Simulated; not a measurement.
# SnC (honeycomb monolayer): the gap up the ladder of methods

What gap does each level of theory give for SnC (honeycomb monolayer), and in what time?

Main program and level: unnamed code; density functionals, hybrids and G0W0, plane waves, PAW.

## Step 1: The structure

The cell holds 2 atoms: 1 Sn and 1 C. Cell: a = 3.594 Å, b = 3.594 Å, c = 23.200 Å, α = 90.0°, β = 90.0°, γ = 120.0°. Vacuum lies along c.

The structure was relaxed with PBE. The runs that relaxed it are not among those shown. The Coulomb interaction is cut off across the vacuum.

The logs state that the PAW files were generated under PBE.

## Step 2: PBE on the 6×6×1 mesh

Levels along a band path and on the mesh show where this functional puts the band edges.

This step: DFT, PBE, plane waves, PAW; PAW set soft_1.

Input file input.yaml:

```yaml
crystal:
  lattice:
    - [3.5943017219, 0.0, 0.0]
    - [-1.7971508609, 3.1127566001, 0.0]
    - [0.0, 0.0, 23.2]
  atoms:
    - { symbol: Sn, position: [0.3333333333, 0.6666666667, 0.4999116501] }
    - { symbol: C, position: [0.6666666667, 0.3333333333, 0.5000883499] }
  periodic: [true, true, false]
kpoints:
  mp_grid: { grid: [6, 6, 1] }
  band_path:
    path:
      - [0, 0, 0]
      - [0.5, 0, 0]
      - [0.3333333333333, 0.3333333333333, 0]
      - [0, 0, 0]
    npoints: 10
hamiltonian:
  xc: pbe
  pseudopotentials: { kind: paw, paw: { folder: soft_1 } }
scf:
  occupations: { method: fermi_dirac, width: 0.02 }
  n_extra_bands: 4
output:
  eigenvalues: true
  write_density: true
  write_potential: true
  elf: true
  volumetric_format: npy
```

On the command line:

```sh
$ dft run input.yaml --threads 4 --pin off --max-ram 17510MiB --backend cpu --events-out ev --progress --plain --runs-dir out
```

Numbers of over 12 decimals in the logs are rounded to 6 here.

The program printed:

```text
scf.n_extra_bands = 4 over 9 filled bands (N_el = 18.0): the run solves 13 bands
Engine: dft, aarch64-unknown-linux-gnu
Pseudopotentials: kind: paw
Pseudopotential: Sn, paw, valence charge 14, recommended cutoff 420 eV (normal), soft_1/Sn.paw
Pseudopotential: C, paw, valence charge 4, recommended cutoff 420 eV (normal), soft_1/C.paw
Functional definition: PBE
  parameter kappa = 0.804
  parameter beta = 0.066725
  exchange = pbe_x(kappa = kappa, mu = beta*pi^2/3)
  correlation = pbe_c(beta = beta)
Crystal: 2 atoms, lattice volume = 259.566 Å³
Basis set: ecut = 420 eV, 4985 PW (Γ)
Bands: 13, of which v1, the nominal top of the filled ones, is band 9 counted from 1 (8 counted from 0)
Symmetry: 6 space group operations
Space group: P3m1 (ITA 156), of the structure as read, at distance tolerance 6.4e-5 Å
k-points: 7 of 36 (time reversal used)
Non-local potential: Sn, projectors of the file, l = 0: 2, l = 1: 2, l = 2: 2, l = 3: 1
Non-local potential: C, projectors of the file, l = 0: 2, l = 1: 2, l = 2: 1
PAW form: soft (Blöchl's): semilocal exchange-correlation on the pseudo side does not see the compensation charge
PAW one-centre angular grid: Sn, 590 points (default); XC on 64 Gauss nodes
PAW one-centre angular grid: C, 110 points (default); XC on 64 Gauss nodes
Initial density: superposition of atomic densities (neutral atoms: chi_scale 0, normalization atom)
Initial wavefunctions: pseudopotential atomic-orbital guess
Functional: x = pbe(κ = 0.804, μ = 0.219515), c = pbe(β = 0.066725)
SCF iter   1: F=—  HF=-6275.109251 eV  |F-HF|=—  |Δ(HF+E_count)|=         —  Δρ=4.63e-2  dr2=9.90e0  ethr=3.10e-3  ⟨swp⟩=11.4  Hψ=858  notcnv=0
preconditioner: auto → none  [insulator: Δε(μ)=2.093 eV  Ē_g=18.686 eV  σ=0.020 eV  W_gap=1.00  n_scr=12 (ndim 8)  ℏωp=9.8 eV  f_vac=0.771  D(μ)=0.00/eV (n_scr^D=0)  ε∞_Penn≈1.3]
SCF iter   2: F=—  HF=-6273.658456 eV  |F-HF|=—  |Δ(HF+E_count)|=    1.45e0  Δρ=3.57e-2  dr2=4.37e0  ethr=3.10e-3  ⟨swp⟩=5.4  Hψ=351  notcnv=0
SCF iter   3: F=—  HF=-6272.578915 eV  |F-HF|=—  |Δ(HF+E_count)|=    1.08e0  Δρ=6.62e-3  dr2=7.67e-2  ethr=3.10e-3  ⟨swp⟩=4.3  Hψ=261  notcnv=0
SCF iter   4: F=—  HF=-6272.579727 eV  |F-HF|=—  |Δ(HF+E_count)|=   8.12e-4  Δρ=2.77e-3  dr2=3.13e-2  ethr=4.26e-4  ⟨swp⟩=5.6  Hψ=277  notcnv=0
SCF iter   5: F=—  HF=-6272.573127 eV  |F-HF|=—  |Δ(HF+E_count)|=   6.60e-3  Δρ=1.06e-3  dr2=7.00e-3  ethr=1.74e-4  ⟨swp⟩=6.4  Hψ=276  notcnv=0
SCF iter   6: F=—  HF=-6272.571617 eV  |F-HF|=—  |Δ(HF+E_count)|=   1.51e-3  Δρ=5.92e-4  dr2=8.39e-4  ethr=3.89e-5  ⟨swp⟩=6.4  Hψ=289  notcnv=0  defer=1
SCF iter   7: F=—  HF=-6272.571384 eV  |F-HF|=—  |Δ(HF+E_count)|=   2.33e-4  Δρ=1.85e-4  dr2=7.63e-5  ethr=4.66e-6  ⟨swp⟩=3.7  Hψ=188  notcnv=0
SCF iter   8: F=—  HF=-6272.571377 eV  |F-HF|=—  |Δ(HF+E_count)|=   7.21e-6  Δρ=3.55e-5  dr2=3.07e-6  ethr=4.24e-7  ⟨swp⟩=3.1  Hψ=165  notcnv=0
SCF iter   9: F=—  HF=-6272.571377 eV  |F-HF|=—  |Δ(HF+E_count)|=   6.45e-7  Δρ=8.43e-6  dr2=1.69e-7  ethr=1.71e-8  ⟨swp⟩=2.7  Hψ=186  notcnv=0
SCF iter  10: F=-6272.571377 eV  HF=-6272.571377 eV  |F-HF|=2.62e-9  |Δ(HF+E_count)|=   4.10e-8  Δρ=1.22e-6  dr2=4.57e-9  ethr=5.56e-10  ⟨swp⟩=7.9  Hψ=491  notcnv=0
SCF 1 converged in 10 iterations: F = -6272.571377 eV  dr2 = 4.57e-9
[...]
NSCF: frozen V_eff on 31 k-points
WARN: The output density's exchange-correlation potential varies sharply where the density is thin. Do not read a vacuum level from v_tot or v_xc, or from such a field of the output density. On a cell that repeats whose density bears no net charge and no dipole along the vacuum's axis use v_es (v_loc + v_h of the components); under efield.dipole_correction with no amplitude use v_es + v_field, which holds any externa [...]
SCF converged after 10 iterations
Free energy (F): -6272.571377 eV
Harris-Foulkes:  -6272.571377 eV  (|F-HF|=2.62e-9)
Internal energy: -6272.571377 eV  (E = F + TS)
E sigma→0 (E₀):  -6272.571377 eV
Fermi energy:    -4.063572 eV
--- Per-component energies (eV) ---
  E_band       = -332.675721
  E_kinetic    = 251.170003
  E_local      = -14744.260003  (includes V_loc(G=0)·N_el)
  E_nonlocal   = 168.813780
  E_hartree    = 7230.015629
  E_xc         = -170.539359
  E_vxc        = -135.175488  (∫ρ·V_xc dr)
  E_paw        = -4470.767175  (= ΣΔE_a)
  E_vpaw       = -333.255148  (= ΣTr[D̂ρ^β])
  E_aug_tail   = 0.000323  (compensation charges beyond the density's cutoff)
  E_ewald      = 5462.995425
  E_smearing   = -0.000000  (= −TS)
  E_closure    = -0.000000  (closes the sum)
  Σ components = -6272.571377   (vs F -6272.571377, Δ=0.00e0)
--- Band table (eV; the first three rows and the last of 7) ---
  k-point 0: bands = [... 5 lower, -16.8628, -7.4936, -5.2041, -5.2041, -3.6087, -0.6070 (-0.6104°), -0.5626, 0.5953]
  k-point 1: bands = [... 5 lower, -16.5117, -7.3473, -7.0952, -5.7892, -2.3234, -0.4045 (-0.4054°), -0.1115, 0.7749]
  k-point 2: bands = [... 5 lower, -15.5080, -10.1496, -6.7089, -6.0158, -1.7642, -1.1950, 0.6249, 1.5529]
  k-point 6: bands = [... 5 lower, -14.0406, -11.6765, -9.1467, -4.5324, -2.4953, 0.6019, 1.8476, 2.7182]
  ° read free of the cell's end (the report's vacuum.weakly_bound_levels)
```

Elapsed: 2.3 s, on 4 threads of Arm Neoverse V1, shared host; peak memory 0.43 GiB; 8.2 s of CPU time.

The column dr2 measures how far the density is from self-consistency, as an energy; F and HF (Harris–Foulkes) agree once it is small.

This step gave:

* filled bands: 9
* gap: 0.9237 eV
* valence top at: K
* conduction bottom at: Γ
* least direct gap: 1.595 eV
* cell height: 23.2 Å
* thickness between outer atoms: 0.004099 Å
* ionisation potential (top face): 4.539 eV
* electron affinity (top face): 3.615 eV

Over mesh and path the gap is 0.924 eV, from k = (0.333, 0.333, 0.000) to k = Γ. The least direct gap found is 1.595 eV, at k = Γ. The program's warnings for this run: xc potential rough in thin density.

## Step 3: PBE+SOC on the 9×9×1 mesh

This run has two-component orbitals with spin-orbit coupling.

This step: DFT, PBE with spin-orbit coupling, plane waves, PAW; PAW set soft_1.

Edit input.yaml of step 2 so:

```diff
@@ -10,3 +10,3 @@
 kpoints:
-  mp_grid: { grid: [6, 6, 1] }
+  mp_grid: { grid: [9, 9, 1] }
   band_path:
@@ -20,11 +20,10 @@
   xc: pbe
-  pseudopotentials: { kind: paw, paw: { folder: soft_1 } }
+  pseudopotentials: { kind: paw_fr, paw: { folder: soft_1 } }
 scf:
   occupations: { method: fermi_dirac, width: 0.02 }
-  n_extra_bands: 4
+  n_extra_bands: 8
+magnetization:
+  noncollinear: true
+  spin_orbit: true
 output:
   eigenvalues: true
-  write_density: true
-  write_potential: true
-  elf: true
-  volumetric_format: npy
```

The program printed:

```text
[...]
non-collinear run that drives no moment, with spin-orbit: no starting moment large enough to seed its density (crystal.atoms[].spin), no starting occupations that ask for one, no magnetisation constraint and no magnetic field, so the semilocal B_xc is pinned to zero
Crystal: 2 atoms, lattice volume = 259.566 Å³
Basis set: ecut = 420 eV, 4985 PW (Γ)
Bands: 26, of which v1, the nominal top of the filled ones, is band 18 counted from 1 (17 counted from 0)
Symmetry: 6 space group operations + 6 with time reversal
[...]
k-points: 12 of 81 (time reversal used)
Projection manifold: j_resolved (fully-relativistic pseudo-atomic orbitals)
[...]
SCF iter   1: F=—  HF=-6277.240600 eV  |F-HF|=—  |Δ(HF+E_count)|=         —  Δρ=4.61e-2  dr2=9.81e0  dr2_m=0.00e0 (ungated)  ethr=3.10e-3  |M|=0.00e0 ∫|m|=0.00e0 μB  |m|>n=0.0e0 m-floor=0.0e0 τ_xc=0.0e0  β_m=0.30  ⟨swp⟩=19.3  Hψ=3358  notcnv=0
[...]
Magnetization: |M| = 0.0000 μB,  M = (+0.0000, +0.0000, +0.0000) μB
Absolute magnetization: 0.0000 μB (∫|m|)
  site 0: m = (+0.0000, +0.0000, +0.0000) μB, |m| = 0.0000 μB  (R = 0.86 Å)
  site 1: m = (+0.0000, +0.0000, +0.0000) μB, |m| = 0.0000 μB  (R = 0.86 Å)
Free energy (F): -6274.724678 eV
[...]
Internal energy: -6274.724678 eV  (E = F + TS)
E sigma→0 (E₀):  -6274.724678 eV
Fermi energy:    -4.067498 eV
[...]
--- Band table (eV; the first three rows and the last of 12) ---
  k-point 0: bands = [... 14 lower, -5.2772, -5.2772, -5.1590, -5.1590, -3.6102, -3.6102, -0.6059 (-0.6093°), -0.6059 (-0.6093°), ... 4 higher]
  k-point 1: bands = [... 14 lower, -6.4291, -6.4277, -5.5023, -5.5022, -2.7856, -2.7855, -0.4710 (-0.4733°), -0.4699 (-0.4722°), ... 4 higher]
  k-point 2: bands = [... 14 lower, -6.8135, -6.8124, -6.1230, -6.1228, -2.0002, -1.9998, -0.4698 (-0.4699°), -0.4683 (-0.4683°), ... 4 higher]
  k-point 11: bands = [... 14 lower, -9.2773, -9.0465, -4.5457, -4.5334, -2.5136, -2.5017, 0.5956, 0.5996, ... 4 higher]
  ° read free of the cell's end (the report's vacuum.weakly_bound_levels)
[key lines of the parts left out:]
SCF converged after 9 iterations
```

Elapsed: 15 s, on 4 threads; peak memory 0.91 GiB.

Numbers from this step:

```
filled bands                    : 18
gap                             : 0.9231 eV
valence top at                  : K
conduction bottom at            : Γ
least direct gap                : 1.549 eV
cell height                     : 23.2 Å
thickness between outer atoms   : 0.004099 Å
ionisation potential (top face) : 4.540 eV
electron affinity (top face)    : 3.617 eV
```

Over mesh and path the gap is 0.923 eV, from k = (0.333, 0.333, 0.000) to k = Γ. The least direct gap found is 1.549 eV, at k = Γ. PBE+SOC against PBE: 0.923 − 0.924 = −0.001 eV. The runs also differ in mesh (6×6×1 and 9×9×1), so how much of this comes from spin-orbit coupling alone is not known.

## Step 4: HSE06 on the 6×6×1 mesh

HSE06 mixes in a quarter of exact exchange at short range.

This step: DFT, HSE06, plane waves, PAW; PAW set soft_1.

input.yaml, the sections that differ from step 3:

```yaml
kpoints:
  mp_grid: { grid: [6, 6, 1] }
  band_path:
    path: [[0.0, 0.0, 0.0], [0.5, 0.0, 0.0], [0.3333333333, 0.3333333333, 0.0]]
    npoints: 1
hamiltonian:
  xc: hse06
  pseudopotentials: { kind: paw, paw: { folder: soft_1 } }
scf:
  occupations: { method: fixed }
  n_extra_bands: 4
  convergence: { dr2_threshold: 1.0e-10 }
# crystal, output: as in step 3
# magnetization: removed
```

The program printed:

```text
[...]
davidson cushion auto → on  (no smearing: the cushion is to keep the highest requested band from converging to the state above it; pin scf.eigensolver.cushion to override)
Crystal: 2 atoms, lattice volume = 259.566 Å³
Basis set: ecut = 420 eV, 4985 PW (Γ)
Bands: 13, of which v1, the nominal top of the filled ones, is band 9 counted from 1 (8 counted from 0)
Symmetry: 6 space group operations
[...]
k-points: 7 of 36 (time reversal used)
[...]
--- Band table (eV; the first three rows and the last of 7) ---
  k-point 0: bands = [... 5 lower, -18.6013, -8.2354, -5.6688, -5.6688, -3.1716, -0.4339, -0.3722, 0.7308]
  k-point 1: bands = [... 5 lower, -18.2177, -7.9322, -7.7832, -6.3046, -1.9014, -0.1057, 0.1091, 0.9784]
  k-point 2: bands = [... 5 lower, -17.1299, -11.0385, -7.3123, -6.5606, -1.2766, -0.7705, 0.8737, 1.6553]
  k-point 6: bands = [... 5 lower, -15.5965, -12.6441, -9.9698, -4.9278, -2.1809, 1.3870, 2.1402, 3.2401]
  the weakly bound empty levels are not read free of the cell's end (exact_exchange)
[key lines of the parts left out:]
Free energy (F): -6276.621936 eV
Fermi energy:    -4.927789 eV
```

It took 41 s on 4 threads; peak memory 1.4 GiB.

This step gave:

| Item | Value |
| --- | --- |
| gap | 1.756 eV |
| valence top at | K |
| conduction bottom at | Γ |
| least direct gap | 2.497 eV |
| ionisation potential (top face) | 4.935 eV |
| electron affinity (top face) | 3.179 eV |
| exact-exchange fraction | 0.25 |

Over mesh and listed points the gap is 1.756 eV, from k = (0.333, 0.333, 0.000) to k = Γ. The least direct gap found is 2.497 eV, at k = Γ. HSE06 against PBE: 1.756 − 0.924 = +0.832 eV, with the same mesh, files and cutoff, and both edges at the same k points.

## Step 5: PBE0 on the 6×6×1 mesh

PBE0 mixes in a quarter of exact exchange at all distances.

This step: DFT, PBE0, plane waves, PAW; PAW set soft_1.

Edit input.yaml of step 4 so:

```diff
@@ -15,3 +15,3 @@
 hamiltonian:
-  xc: hse06
+  xc: pbe0
   pseudopotentials: { kind: paw, paw: { folder: soft_1 } }
@@ -20,3 +20,2 @@
   n_extra_bands: 4
-  convergence: { dr2_threshold: 1.0e-10 }
 output:
```

The program printed:

```text
[...]
Crystal: 2 atoms, lattice volume = 259.566 Å³
Basis set: ecut = 420 eV, 4985 PW (Γ)
Bands: 13, of which v1, the nominal top of the filled ones, is band 9 counted from 1 (8 counted from 0)
Symmetry: 6 space group operations
[...]
k-points: 7 of 36 (time reversal used)
[...]
--- Band table (eV; the first three rows and the last of 7) ---
  k-point 0: bands = [... 5 lower, -19.0246, -8.6562, -6.0149, -6.0149, -2.8390, -0.1995, -0.1466, 0.8278]
  k-point 1: bands = [... 5 lower, -18.6403, -8.3084, -8.1994, -6.6598, -1.5537, 0.1622, 0.3404, 1.1129]
  k-point 2: bands = [... 5 lower, -17.5500, -11.4484, -7.6814, -6.9573, -0.9178, -0.4044, 1.1683, 1.8127]
  k-point 6: bands = [... 5 lower, -16.0094, -13.0610, -10.3790, -5.2700, -1.8573, 1.7827, 2.4898, 3.6011]
  the weakly bound empty levels are not read free of the cell's end (exact_exchange)
[key lines of the parts left out:]
Free energy (F): -6275.920295 eV
Fermi energy:    -5.270018 eV
```

Run time: 38 s. Hardware: 4 threads; peak memory 1.4 GiB; 2.4 min of CPU time.

This step gave:

```
gap                             : 2.431 eV
valence top at                  : K
conduction bottom at            : Γ
least direct gap                : 3.176 eV
ionisation potential (top face) : 5.278 eV
electron affinity (top face)    : 2.847 eV
exact-exchange fraction         : 0.25
```

Over mesh and listed points the gap is 2.431 eV, from k = (0.333, 0.333, 0.000) to k = Γ. The least direct gap found is 3.176 eV, at k = Γ. PBE0 against HSE06: 2.431 − 1.756 = +0.675 eV, with the same mesh, files and cutoff, and both edges at the same k points.

## Step 6: G0W0@PBE, 6×6×1 mesh, 503 empty bands, screening to 90 eV, PAW set soft_1 files

G0W0 replaces the xc potential by a self-energy built once from the orbitals of the start. Levels are corrected in the window of bands that the input names, at points of the mesh.

This step: G0W0 on PBE, plane waves, PAW; PAW set soft_1.

Input file input.yaml:

```yaml
crystal:
  lattice:
    - [3.5943017219, 0.0, 0.0]
    - [-1.7971508609, 3.1127566001, 0.0]
    - [0.0, 0.0, 23.2]
  atoms:
    - { symbol: Sn, position: [0.3333333333, 0.6666666667, 0.4999116501] }
    - { symbol: C, position: [0.6666666667, 0.3333333333, 0.5000883499] }
  periodic: [true, true, false]
kpoints:
  mp_grid: { grid: [6, 6, 1] }
hamiltonian:
  xc: pbe
  pseudopotentials: { kind: paw, paw: { folder: soft_1 } }
scf:
  occupations: { method: fixed }
  convergence: { dr2_threshold: 1.0e-10 }
gw:
  n_empty_bands: 503
  ecut_chi: 90.0
  qp_bands: [v2, c2]
  qp_kpoints: band_edges
  screening: { model: contour_deformation }
```

The program printed:

```text
[...]
Crystal: 2 atoms, lattice volume = 259.566 Å³
Basis set: ecut = 420 eV, 4985 PW (Γ)
Bands: 13, of which v1, the nominal top of the filled ones, is band 9 counted from 1 (8 counted from 0)
Symmetry: 6 space group operations
[...]
k-points: 7 of 36 (time reversal used)
[...]
1    11     -0.4045    -3.6866    -2.8622    -6.8798  0.7382    -0.0640    -0.0734  root
[...]
6     8     -9.1466   -16.9430     3.1608   -13.2286  0.6259    -9.7293    -9.7003  root
     6     9     -4.5323   -15.4065     1.4269   -13.5400  0.6779    -4.9822    -4.9719  root
     6    10     -2.4952    -6.8316    -3.2775   -10.4020  0.7201    -2.1979    -2.2023  root
     6    11      0.6020    -8.7067    -5.0967   -14.4555  0.6371     1.2901     1.2540  root
[key lines of the parts left out:]
SCF converged after 12 iterations
Free energy (F): -6272.571377 eV
Fermi energy:    -4.532275 eV
```

It took 3.5 min on 4 threads; peak memory 4.3 GiB; 14 min of CPU time.

This step gave:

| Item | Value |
| --- | --- |
| bands summed | 512 |
| plane waves in the screening matrix | 497 |
| G0W0 gap over the corrected points | 1.962 eV |
| k of the valence top | 0.3333, 0.3333, 0 |
| k of the conduction bottom | 0, 0, 0 |
| starting gap on the mesh | 0.9237 eV |
| Z at the valence top | 0.6779 |
| Z at the conduction bottom | 0.7175 |
| least direct G0W0 gap over the corrected points | 2.639 eV |

Over 6 of 7 irreducible mesh points the G0W0 gap is 1.962 eV, from k = (0.333, 0.333, 0.000) to k = Γ. The PBE gap of this run on the mesh is 0.924 eV. The two states that bound the G0W0 gap lie that far apart at the start, so the correction of the gap is 1.962 − 0.924 = +1.038 eV.

(Continued in part 2 of 2.)

[Paths, hosts, dates, memory and timing lines, banners, echoed tables and standing remarks are left out of the program output.]

[Logs are printed without paths, hosts, clocks, repeated set-up lines and the standing remarks that a program may print on its own settings, such as how far it seeks lower states.]

[Runs of the session that timed out or met a known fault of the program may be left out.]

[Cells called generated may have been cut or substituted from an entry of the Crystallography Open Database or the Materials Project.]

[Hosts, paths, dates, database ids (printed as entryN), source tags and the programs' standing remarks are cut or masked in the printed files.]
